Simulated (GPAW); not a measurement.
# F K-edge XANES of KF (Carobbiite, Fm-3m)

Aim: the near-edge shape at the F K edge of KF (Carobbiite, Fm-3m), and what the core hole does to it.

Calculated with GPAW 26.7.0; X-ray absorption from dipole matrix elements to empty bands, plane-wave PAW PBE.

## 1. Starting point

It takes space group Fm-3m (No. 225, cubic). The conventional cell has a = 5.344 Å, b = 5.344 Å, c = 5.344 Å, α = 90.00°, β = 90.00°, γ = 90.00°. Nearest to K lie 6 F at 2.67 Å. Nearest to F lie 6 K at 2.67 Å. Farther neighbours and most contacts between anions are not listed.

Coordinates:

```
K F
1.0
     0.00000    2.67185    2.67185
     2.67185    0.00000    2.67185
     2.67185    2.67185    0.00000
K F
1 1
Direct
  0.00000 0.00000 0.00000
  0.50000 0.50000 0.50000
```

## 2. Ground state of the crystal

A plain self-consistent run shows whether there is a gap, which decides the set-up of the core-hole run.

scf.py reads:

```python
import numpy as np
from ase import Atoms
from ase.parallel import parprint, paropen
from gpaw import GPAW, PW, FermiDirac, Mixer, MixerDif, setup_paths
from gpaw.test import gen
setup_paths.insert(0, '.')
gen('F', name='nch1s', xcname='PBE', corehole=(1, 0, 0), write_xml=True)
from gpaw.mpi import world
world.barrier()

atoms = Atoms('KF',
    cell=[[0, 2.67185, 2.67185],
     [2.67185, 0, 2.67185],
     [2.67185, 2.67185, 0]],
    scaled_positions=[[0, 0, 0],
     [0.5, 0.5, 0.5]],
    pbc=True)
atoms.calc = calc = GPAW(legacy_gpaw=True, mode=PW(500), xc='PBE', setups={1: 'nch1s'},
    kpts={'size': (8, 8, 8), 'gamma': True}, occupations=FermiDirac(0.05),
    charge=0, mixer=Mixer(0.1, 5, 50), maxiter=150,
    convergence={'density': 0.0001}, txt='scf.txt')
energy = atoms.get_potential_energy() + calc.get_reference_energy()
ef = calc.get_fermi_level()
out = dict(energy=energy, fermi=ef, forces=atoms.get_forces().tolist())
parprint(f'all-electron energy {energy:.4f} eV, Fermi level {ef:.4f} eV')
ev = np.array([[calc.get_eigenvalues(k, s) for k in range(len(calc.get_ibz_k_points()))] for s in range(calc.get_number_of_spins())])
out['homo'], out['lumo'], out['counts'] = ev[ev < ef].max(), ev[ev > ef].min(), sorted(set((ev < ef).sum((0, 2)).tolist()))
out['filled'] = (ev[:, 0] < ef).sum(1).tolist()
import json
with paropen('out.json', 'w') as f:
    json.dump(out, f)
```

On the command line:

```bash
$ OMP_NUM_THREADS=1 mpirun -n 4 gpaw python scf.py
```

Numbers of over 12 decimals in the logs are rounded to 6 here.

What it wrote:

```text
Input parameters:
  convergence: {density: 0.0001}
  kpts: {gamma: True,
         size: (8, 8, 8)}
  maxiter: 150
  mixer: {backend: pulay,
          beta: 0.1,
          method: separate,
          nmaxold: 5,
          weight: 50}
  mode: {ecut: 500.0,
         name: pw}
  occupations: {fixmagmom: False,
                name: fermi-dirac,
                width: 0.05}
  setups: {1: nch1s}
  xc: PBE

Initialize ...

[... PAW data sets ...]

Reference energy: -19096.334145  # eV

Spin-paired calculation

[... convergence settings ...]
Symmetries present (total): 48
  [... symmetry matrices ...]

512 k-points: 8 x 8 x 8 Monkhorst-Pack grid + [1/16,1/16,1/16]
29 k-points in the irreducible part of the Brillouin zone
       k-points in crystal coordinates                weights
   0:     0.00000000    0.00000000    0.00000000          1/512
   1:     0.12500000    0.12500000    0.00000000          6/512
   2:     0.12500000    0.12500000    0.12500000          8/512
   3:     0.25000000    0.12500000    0.12500000         12/512
   4:     0.25000000    0.25000000    0.00000000          6/512
   5:     0.25000000    0.25000000    0.12500000         24/512
   6:     0.25000000    0.25000000    0.25000000          8/512
   7:     0.37500000    0.25000000   -0.37500000         24/512
   8:     0.37500000    0.25000000    0.12500000         24/512
   9:     0.37500000    0.25000000    0.25000000         24/512
          ...
  28:     0.50000000    0.50000000    0.50000000          4/512

Wave functions: Plane wave expansion
  Cutoff energy: 500.000 eV
  Number of coefficients (min, max): 941, 982
  Pulay-stress correction: 0.000000 eV/Ang^3 (de/decut=0.000000)
  Using FFTW library
  Wavefunction extrapolation:
    Improved wavefunction reuse through dual PAW basis

Occupation numbers: Fermi-Dirac:
  width: 0.0500  # eV

Eigensolver
   Davidson(niter=2)

Densities:
  Coarse grid: 20*20*20 grid
  Fine grid: 40*40*40 grid
  Total Charge: 0.000000

Density mixing:
  Method: separate
  Backend: pulay
  Linear mixing parameter: 0.1
  old densities: 5
  Width of damping distribution: 1.1
  Damping of long wavelength oscillations: 50

[... Hamiltonian set-up ...]
Number of atoms: 2
Number of atomic orbitals: 9
Number of bands in calculation: 9
Number of valence electrons: 16
Bands to converge: occupied

... initialized

Initializing position-dependent things.

Density initialized from atomic densities
Creating initial wave functions:
  9 bands from LCAO basis set

               F

       K

Atomic positions and initial magnetic moments

Positions:
   0 K      0.000000    0.000000    0.000000    ( 0.0000,  0.0000,  0.0000)
   1 F      2.671850    2.671850    2.671850    ( 0.0000,  0.0000,  0.0000)

Unit cell:
           periodic     x           y           z      points  spacing
  1. axis:    yes    0.000000    2.671850    2.671850    20     0.1543
  2. axis:    yes    2.671850    0.000000    2.671850    20     0.1543
  3. axis:    yes    2.671850    2.671850    0.000000    20     0.1543

  Lengths:   3.778567   3.778567   3.778567
  Angles:   60.000000  60.000000  60.000000

Effective grid spacing dv^(1/3) = 0.1683

iter:   1    -8.996900
iter:   2    -8.659822   -1.04  -1.24
iter:   3    -8.314918   -0.60  -1.32
iter:   4    -8.304648   -1.38  -1.46
iter:   5    -8.316002   -2.20  -1.67
iter:   6    -8.367791   -1.19  -2.35
iter:   7    -8.322382   -2.45  -1.94
iter:   8    -8.316091   -2.66  -2.23
iter:   9    -8.312720   -2.37  -2.42
iter:  10    -8.312952c  -3.96  -2.96
iter:  11    -8.314605c  -3.14  -2.96
iter:  12    -8.313014c  -3.30  -2.69
iter:  13    -8.312983c  -4.02  -3.36
iter:  14    -8.312981c  -4.77  -3.71
iter:  15    -8.313018c  -5.08  -3.88
iter:  16    -8.313052c  -5.08  -3.54
iter:  17    -8.312982c  -4.62  -3.38
iter:  18    -8.313008c  -5.58  -3.92
iter:  19    -8.312982c  -4.60  -3.58
iter:  20    -8.312986c  -5.98  -3.96
iter:  21    -8.312983c  -6.13  -4.19c
iter:  22    -8.312983c  -6.48  -4.35c
iter:  23    -8.312983c  -6.75  -4.54c
iter:  24    -8.312982c  -8.01c -4.51c

Converged after 24 iterations.

Dipole moment: (0.000000, 0.000000, 0.000000) |e|*Ang

Energy contributions relative to reference atoms: (reference = -19096.334145)

Kinetic:         +6.110030
Potential:       -4.642498
External:        +0.000000
XC:              -9.352348
Entropy (-ST):   -0.000000
Local:           -0.428166
SIC:             +0.000000
--------------------------
Free energy:     -8.312982
Extrapolated:    -8.312982

Showing only first 2 kpts
 Kpt  Band  Eigenvalues  Occupancy
  0     6     -0.34820    2.00000
  0     7     -0.34820    2.00000
  0     8      5.82731    0.00000

  1     6     -0.36863    2.00000
  1     7     -0.36792    2.00000
  1     8      6.37578    0.00000

Fermi level: 1.31907

Gap: 6.176 eV
Transition (v -> c):
  (s=0, k=0, n=7, [0.00, 0.00, 0.00]) -> (s=0, k=0, n=8, [0.00, 0.00, 0.00])
No difference between direct/indirect transitions

Forces in eV/Ang:
  0 K     0.00000   -0.00000    0.00000
  1 F     0.00000    0.00000    0.00000
Scalar-relativistic atomic PBE calculation for F (Fluorine, Z=9)
Core hole in 1s state (1s occupation: 2.0)
300 radial gridpoints.
|------------------------------------------------|
|------------------------------------------------|
[... the atom generator's iteration count ...]

Energy contributions:
-------------------------
Kinetic:      +99.650231
XC:           -10.213739
Potential:   -189.177126
-------------------------
Total:        -99.740635

state      eigenvalue         ekin         rmax
-----------------------------------------------
1s^2.0 :   -24.376589    37.227293        0.114
2s^2.0 :    -1.098729     4.184364        0.764
2p^5.0 :    -0.408283     3.365383        0.707
-----------------------------------------------
(units: Bohr and Hartree)

Generating PAW setup
Kinetic energy of the core from tauc = 74.529793
Cutoffs:
rc(s)=1.200
rc(p)=1.200
rc(d)=1.200
rc(vbar)=1.080
rc(comp)=1.200
rc(nct)=1.200

Kinetic energy of the core states: 74.454586
Charge: 0.0
Core electrons: 2.0
Valence electrons: 7.0
Pseudo-core charge: 0.000368
Shape function alpha=6.944
Pseudo-electron charge 6.025586
state    eigenvalue         norm
--------------------------------
2s(2) :    -1.098729     1.064204
*s    :    -0.098729
2p(5) :    -0.408283     0.779362
*p    :     0.591717
*d    :     0.000000
--------------------------------

Diagonalizing with gridspacing h=0.050

state   all-electron     PAW
-------------------------------
2s:      -1.098729    -1.100423
2p:      -0.408283    -0.410405
*d:                    0.052031
*f:                    0.079032
-------------------------------
all-electron energy -19104.6471 eV, Fermi level 1.3191 eV
```

Elapsed: 4.3 s, on 4 MPI ranks of Arm Neoverse V2, shared host; peak memory 0.16 GiB.

The mesh shows a gap of 6.18 eV, so the hole is first treated in a charged cell, without the excited electron.

## 3. Spectrum without a core hole, F atom 2

This cheap baseline ignores the attraction of the hole: it shows the absorber's empty states as they are in the ground state. The data set with a hole of occupation 0 only carries the core orbital.

The absorber has 6 K at 2.67 Å (octahedral, site symmetry m-3m).

xas.py reads:

```python
import numpy as np
from ase import Atoms
from ase.parallel import parprint, paropen
from gpaw import GPAW, PW, FermiDirac, Mixer, MixerDif, setup_paths
from gpaw.test import gen
setup_paths.insert(0, '.')
gen('F', name='nch1s', xcname='PBE', corehole=(1, 0, 0), write_xml=True)
from gpaw.mpi import world
world.barrier()

atoms = Atoms('KF',
    cell=[[0, 2.67185, 2.67185],
     [2.67185, 0, 2.67185],
     [2.67185, 2.67185, 0]],
    scaled_positions=[[0, 0, 0],
     [0.5, 0.5, 0.5]],
    pbc=True)
atoms.calc = calc = GPAW(legacy_gpaw=True, mode=PW(500), xc='PBE', setups={1: 'nch1s'},
    kpts={'size': (8, 8, 8), 'gamma': True}, occupations=FermiDirac(0.02),
    charge=0, mixer=Mixer(0.1, 5, 50), maxiter=150,
    convergence={'density': 0.0001}, txt='scf.txt')
energy = atoms.get_potential_energy() + calc.get_reference_energy()
ef = calc.get_fermi_level()
out = dict(energy=energy, fermi=ef, forces=atoms.get_forces().tolist())
parprint(f'all-electron energy {energy:.4f} eV, Fermi level {ef:.4f} eV')
ev = np.array([[calc.get_eigenvalues(k, s) for k in range(len(calc.get_ibz_k_points()))] for s in range(calc.get_number_of_spins())])
out['homo'], out['lumo'], out['counts'] = ev[ev < ef].max(), ev[ev > ef].min(), sorted(set((ev < ef).sum((0, 2)).tolist()))
out['filled'] = (ev[:, 0] < ef).sum(1).tolist()

from ase.units import Ha
from gpaw.xas import dipole_matrix_elements
nb = int(calc.get_number_of_electrons() / 2) + 26
top = nb
nscf = calc.fixed_density(kpts={'size': (7, 7, 7), 'gamma': True},
    convergence={'eigenstates': 1.0}, txt='nscf.txt')
nscf.diagonalize_full_hamiltonian(nbands=nb)
cell = atoms.cell.array
ops = [cell.T @ U.T @ np.linalg.inv(cell.T) for U in nscf.wfs.kd.symmetry.op_scc]
filled = [8]  # bands filled in the ground state, by spin
E = np.arange(-25, 34, 0.1)
fwhm = np.interp(E, [4, 25], [0.9, 3.5])
Y, X, zero, highest = 0, 0, 1e9, 1e9
for spin in range(nscf.get_number_of_spins()):
    wfs = nscf.wfs
    A = dipole_matrix_elements(wfs.setups[1])
    eps = np.zeros((wfs.kd.nibzkpts, nb))
    d = np.zeros((3, A.shape[1], wfs.kd.nibzkpts, nb), complex)
    for kpt in wfs.kpt_u:
        if kpt.s == spin and 1 in kpt.P_ani:
            eps[kpt.k] = kpt.eps_n * Ha
            d[:, :, kpt.k] = (kpt.weight * wfs.nspins / 2) ** 0.5 * np.inner(A, kpt.P_ani[1])
    world.sum(eps)
    world.sum(d)
    T = np.einsum('amkn,bmkn->abkn', d, d.conj()).real
    T = sum(np.einsum('ai,ijkn,bj->abkn', R, T, R) for R in ops) / len(ops)
    empty = np.ones_like(eps, bool) & (np.arange(nb) >= filled[spin])
    zero, highest = min(zero, eps[empty].min()), min(highest, eps[:, top - 1].min())
    lines = [(eps, T, empty)] if spin == 0 else lines + [(eps, T, empty)]
for eps, T, empty in lines:
    f = np.einsum('aakn->akn', T).reshape(3, -1)
    x = eps.ravel() - zero
    w = np.interp(x, E, fwhm) / 2.35482
    g = np.exp(-0.5 * ((E[:, None] - x) / w) ** 2) / (w * (2 * np.pi) ** 0.5)
    Y = Y + (f * empty.ravel()) @ g.T
    X = X + (f * ~empty.ravel()) @ g.T
out.update(E=E.round(2).tolist(), xas=Y.tolist(), xes=X.tolist(), zero=zero, valid=highest - zero, nk=len(eps), nb=nb)
for i in range(0, len(E), 10):
    parprint(f'{E[i]:7.2f}', *(f'{v:10.3e}' for v in Y[:, i]))
import json
with paropen('out.json', 'w') as f:
    json.dump(out, f)
```

On the command line:

```bash
$ OMP_NUM_THREADS=1 mpirun -n 4 gpaw python xas.py
```

What it wrote:

```text
Input parameters:
  convergence: {density: 0.0001}
  kpts: {gamma: True,
         size: (8, 8, 8)}
  maxiter: 150
  mixer: {backend: pulay,
          beta: 0.1,
          method: separate,
          nmaxold: 5,
          weight: 50}
  mode: {ecut: 500.0,
         name: pw}
  occupations: {fixmagmom: False,
                name: fermi-dirac,
                width: 0.02}
  setups: {1: nch1s}
  xc: PBE

Initialize ...

[...]
*p    :     0.591717
*d    :     0.000000
--------------------------------

Diagonalizing with gridspacing h=0.050

state   all-electron     PAW
-------------------------------
2s:      -1.098729    -1.100423
2p:      -0.408283    -0.410405
*d:                    0.052031
*f:                    0.079032
-------------------------------
all-electron energy -19104.6471 eV, Fermi level 1.2691 eV
[...]
32.00  2.521e-05  2.521e-05  2.521e-05
  33.00  2.334e-05  2.334e-05  2.334e-05
[key lines of the parts left out:]
Converged after 24 iterations.
Dipole moment: (0.000000, 0.000000, 0.000000) |e|*Ang
Free energy:     -8.312982
Fermi level: 1.26906
```

Run time: 15 s. Hardware: 4 MPI ranks; peak memory 0.28 GiB; 58 s of CPU time.

The F K spectrum, F atom 2, no core hole (energy from the lowest empty level; intensity scaled to a mean of 1 over the first 20 eV):

| E (eV) | intensity |
| --- | --- |
| -2.0 | 0.00 |
| -1.5 | 0.00 |
| -1.0 | 0.00 |
| -0.5 | 0.00 |
| 0.0 | 0.01 |
| 0.5 | 0.05 |
| 1.0 | 0.11 |
| 1.5 | 0.28 |
| 2.0 | 0.49 |
| 2.5 | 1.34 |
| 3.0 | 2.25 |
| 3.5 | 1.86 |
| 4.0 | 1.18 |
| 4.5 | 0.64 |
| 5.0 | 1.01 |
| 5.5 | 1.68 |
| 6.0 | 1.71 |
| 6.5 | 1.69 |
| 7.0 | 1.78 |
| 7.5 | 1.51 |
| 8.0 | 1.10 |
| 8.5 | 0.91 |
| 9.0 | 0.84 |
| 9.5 | 0.74 |
| 10.0 | 0.68 |
| 10.5 | 0.73 |
| 11.0 | 0.83 |
| 11.5 | 0.88 |
| 12.0 | 0.83 |
| 12.5 | 0.69 |
| 13.0 | 0.53 |
| 13.5 | 0.41 |
| 14.0 | 0.39 |
| 14.5 | 0.44 |
| 15.0 | 0.52 |
| 15.5 | 0.60 |
| 16.0 | 0.69 |
| 16.5 | 0.81 |
| 17.0 | 0.98 |
| 17.5 | 1.23 |
| 18.0 | 1.49 |
| 18.5 | 1.70 |
| 19.0 | 1.79 |
| 19.5 | 1.75 |
| 20.0 | 1.59 |
| 20.5 | 1.38 |
| 21.0 | 1.15 |
| 21.5 | 0.93 |
| 22.0 | 0.76 |
| 22.5 | 0.64 |
| 23.0 | 0.58 |
| 23.5 | 0.57 |
| 24.0 | 0.59 |
| 24.5 | 0.64 |
| 25.0 | 0.70 |
| 25.5 | 0.77 |
| 26.0 | 0.83 |
| 26.5 | 0.89 |
| 27.0 | 0.93 |
| 27.5 | 0.95 |
| 28.0 | 0.95 |
| 28.5 | 0.91 |
| 29.0 | 0.86 |
| 29.5 | 0.80 |
| 30.0 | 0.74 |
| 30.5 | 0.68 |
| 31.0 | 0.64 |
| 31.5 | 0.60 |
| 32.0 | 0.57 |

Main maxima below 24 eV (height): 3.1 eV (2.27), 5.7 eV (1.76), 6.9 eV (1.78), 11.5 eV (0.88) and 19.1 eV (1.80). A K edge sees empty p states on the absorber.

The same matrix elements for filled bands give the F K emission of F atom 2 (ground-state approximation; energy from the lowest empty level, largest value 1):

| E (eV) | emission |
| --- | --- |
| -24.00 | 0.00 |
| -23.25 | 0.00 |
| -22.50 | 0.00 |
| -21.75 | 0.00 |
| -21.00 | 0.00 |
| -20.25 | 0.00 |
| -19.50 | 0.00 |
| -18.75 | 0.00 |
| -18.00 | 0.00 |
| -17.25 | 0.00 |
| -16.50 | 0.00 |
| -15.75 | 0.00 |
| -15.00 | 0.00 |
| -14.25 | 0.00 |
| -13.50 | 0.00 |
| -12.75 | 0.00 |
| -12.00 | 0.00 |
| -11.25 | 0.00 |
| -10.50 | 0.00 |
| -9.75 | 0.00 |
| -9.00 | 0.00 |
| -8.25 | 0.00 |
| -7.50 | 0.06 |
| -6.75 | 0.77 |
| -6.00 | 0.56 |
| -5.25 | 0.02 |
| -4.50 | 0.00 |
| -3.75 | 0.00 |
| -3.00 | 0.00 |
| -2.25 | 0.00 |
| -1.50 | 0.00 |
| -0.75 | 0.00 |
| 0.00 | 0.00 |
| 0.75 | 0.00 |
| 1.50 | 0.00 |
| 2.25 | 0.00 |
| 3.00 | 0.00 |

Emission maxima: -6.4 eV (1.00).

## 4. Reference energy of the supercell

The photon energy needs a difference of total energies, so the cell and mesh of the coming hole run are first run without a hole.

scf.py: that of step 2 with these lines changed.

```diff
@@ -10,11 +10,21 @@
 
-atoms = Atoms('KF',
-    cell=[[0, 2.67185, 2.67185],
-     [2.67185, 0, 2.67185],
-     [2.67185, 2.67185, 0]],
+atoms = Atoms('K6F6',
+    cell=[[2.67185, 5.3437, 2.67185],
+     [2.67185, -5.3437, 2.67185],
+     [2.67185, -2.67185, -5.3437]],
     scaled_positions=[[0, 0, 0],
-     [0.5, 0.5, 0.5]],
+     [0.66666667, 0, 0.33333333],
+     [0.5, 0.5, 0],
+     [0.33333333, 0, 0.66666667],
+     [0.16666667, 0.5, 0.33333333],
+     [0.83333333, 0.5, 0.66666667],
+     [0.75, 0.25, 0],
+     [0.41666667, 0.25, 0.33333333],
+     [0.25, 0.75, 0],
+     [0.08333333, 0.25, 0.66666667],
+     [0.91666667, 0.75, 0.33333333],
+     [0.58333333, 0.75, 0.66666667]],
     pbc=True)
-atoms.calc = calc = GPAW(legacy_gpaw=True, mode=PW(500), xc='PBE', setups={1: 'nch1s'},
-    kpts={'size': (8, 8, 8), 'gamma': True}, occupations=FermiDirac(0.05),
+atoms.calc = calc = GPAW(legacy_gpaw=True, mode=PW(500), xc='PBE', setups={6: 'nch1s'},
+    kpts={'size': (4, 3, 4), 'gamma': True}, occupations=FermiDirac(0.02),
     charge=0, mixer=Mixer(0.1, 5, 50), maxiter=150,
```

On the command line:

```bash
$ OMP_NUM_THREADS=1 mpirun -n 4 gpaw python scf.py
```

What it wrote:

```text
Input parameters:
  convergence: {density: 0.0001}
  kpts: {gamma: True,
         size: (4, 3, 4)}
  maxiter: 150
  mixer: {backend: pulay,
          beta: 0.1,
          method: separate,
          nmaxold: 5,
          weight: 50}
  mode: {ecut: 500.0,
         name: pw}
  occupations: {fixmagmom: False,
                name: fermi-dirac,
                width: 0.02}
  setups: {6: nch1s}
  xc: PBE

Initialize ...

[...]
2s(2) :    -1.098729     1.064204
*s    :    -0.098729
2p(5) :    -0.408283     0.779362
*p    :     0.591717
*d    :     0.000000
--------------------------------

Diagonalizing with gridspacing h=0.050

state   all-electron     PAW
-------------------------------
2s:      -1.098729    -1.100423
2p:      -0.408283    -0.410405
*d:                    0.052031
*f:                    0.079032
-------------------------------
all-electron energy -114627.9065 eV, Fermi level 1.2695 eV
[key lines of the parts left out:]
Converged after 21 iterations.
Dipole moment: (0.000000, 0.000000, 0.000000) |e|*Ang
Free energy:    -49.902304
Fermi level: 1.26946
```

It took 52 s on 4 MPI ranks; peak memory 0.29 GiB.

Reference energy: -114627.906 eV with the cores included.

(Continued in part 2 of 3.)

[Banner, clock and machine lines of the logs are left out without a mark of their own.]

[Logs are printed without paths, hosts, clocks, repeated set-up lines and the standing remarks that a program may print on its own settings, such as how far it seeks lower states.]

[Hosts, paths, dates, database ids (printed as entryN), source tags and the programs' standing remarks are cut or masked in the printed files.]

[Lists of maxima count a maximum above −3 eV only where it reaches 4 % of the highest in the window and stands out from its surroundings by 2 % of it (1.5 % where it reaches 55 %); shoulders and weaker maxima are passed over, and of the rest the first, up to two pre-edge ones and the few strongest are named.]
